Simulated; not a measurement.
Below: the electronic bands of KScSe2 (invented, CuAu-ordered zincblende type), space group P-4m2.

Method: DFT PBE, scalar-relativistic, plane waves, PAW; PAW set soft_1. Settings: cutoff 420 eV, 6×6×4 k-mesh, Gaussian occupations, smearing width 0.01 eV, band mesh 14×14×8, PAW set soft 1. Semilocal functionals usually give gaps that are too small, and light masses that are too light along with them. Spin–orbit coupling is left out, which can shift and split bands of the heavier elements. The structure was built on a prototype and is not known to exist; its stability against other structures was not tested.

Electronic bands along the path, in eV, zero at the Fermi level of the run; v1 is the highest filled band, c1 the lowest empty one:

```csv
point,v4,v3,v2,v1,c1,c2,c3,c4
Γ,-2.40,-2.31,-1.14,-1.14,1.58,1.70,1.75,2.35
halfway,-2.34,-2.30,-1.75,-1.17,1.54,1.90,2.14,2.72
X,-2.46,-2.29,-1.90,-1.20,1.58,2.16,2.21,2.37
halfway,-2.49,-2.19,-1.91,-1.37,1.45,1.53,1.84,2.36
M,-2.52,-1.87,-1.87,-1.37,1.15,1.15,1.76,2.10
halfway,-2.53,-2.14,-2.10,-1.32,1.39,1.81,1.96,2.70
Γ,-2.40,-2.31,-1.14,-1.14,1.58,1.70,1.75,2.35
halfway,-2.40,-2.40,-1.15,-1.15,1.53,1.75,1.84,2.68
Z,-2.39,-2.39,-1.16,-1.16,1.50,1.75,1.99,3.23
halfway,-2.48,-2.34,-1.61,-1.18,1.52,1.91,2.40,2.59
R,-2.42,-2.29,-1.64,-1.21,1.59,2.20,2.20,2.52
halfway,-2.54,-2.17,-1.86,-1.47,1.47,1.54,1.80,2.50
A,-2.62,-1.86,-1.86,-1.66,1.14,1.14,1.79,1.88
halfway,-2.51,-2.27,-1.90,-1.40,1.43,1.85,2.00,2.70
Z,-2.39,-2.39,-1.16,-1.16,1.50,1.75,1.99,3.23
jump to X,-2.46,-2.29,-1.90,-1.20,1.58,2.16,2.21,2.37
halfway,-2.44,-2.29,-1.76,-1.20,1.59,2.18,2.21,2.43
R,-2.42,-2.29,-1.64,-1.21,1.59,2.20,2.20,2.52
jump to M,-2.52,-1.87,-1.87,-1.37,1.15,1.15,1.76,2.10
halfway,-2.57,-1.86,-1.86,-1.51,1.14,1.14,1.77,1.99
A,-2.62,-1.86,-1.86,-1.66,1.14,1.14,1.79,1.88
```

**Question.** Read off the main features.

The 52 valence electrons fill 26 bands exactly, which allows a gap. On this path the gap is indirect, 2.29 eV, with the valence top at Γ and the conduction bottom at A. The least direct gap is 2.52 eV.

Wall times in the study that this comes from, which may hold more runs than are used here (PBE, KScSe2, 4 atoms, cutoff 420 eV), all on 4 threads of Arm Neoverse V2, shared host:

| run | k-mesh | dense mesh | runs | wall time |
| --- | --- | --- | --- | --- |
| SCF | 4×4×4 | – | 1 | 2.2 s |
| relaxation of atoms | 6×6×4 | – | 1 | 12 s |
| SCF, dense-mesh levels and bands, from a saved state | 6×6×4 | 14×14×8 | 1 | 21 s |
| SCF and states at listed k-points, from a saved state | 6×6×4 | – | 1 | 22 s |
| relaxation of atoms and states at listed k-points | 4×4×4 | – | 6 | 7 to 12 s each |
| DFPT phonons | 6×6×4 | – | 1 | 1.8 min |

Each time is that of one step. Some steps read the files of earlier runs, which need not all be listed here.

[Launcher and loader lines and one remark on files are left out of these logs.]

[Logs are printed without paths, hosts, clocks, repeated set-up lines and the standing remarks that a program may print on its own settings, such as how far it seeks lower states.]

[Hosts, paths, dates, database ids (printed as entryN), source tags and the programs' standing remarks are cut or masked in the printed files.]
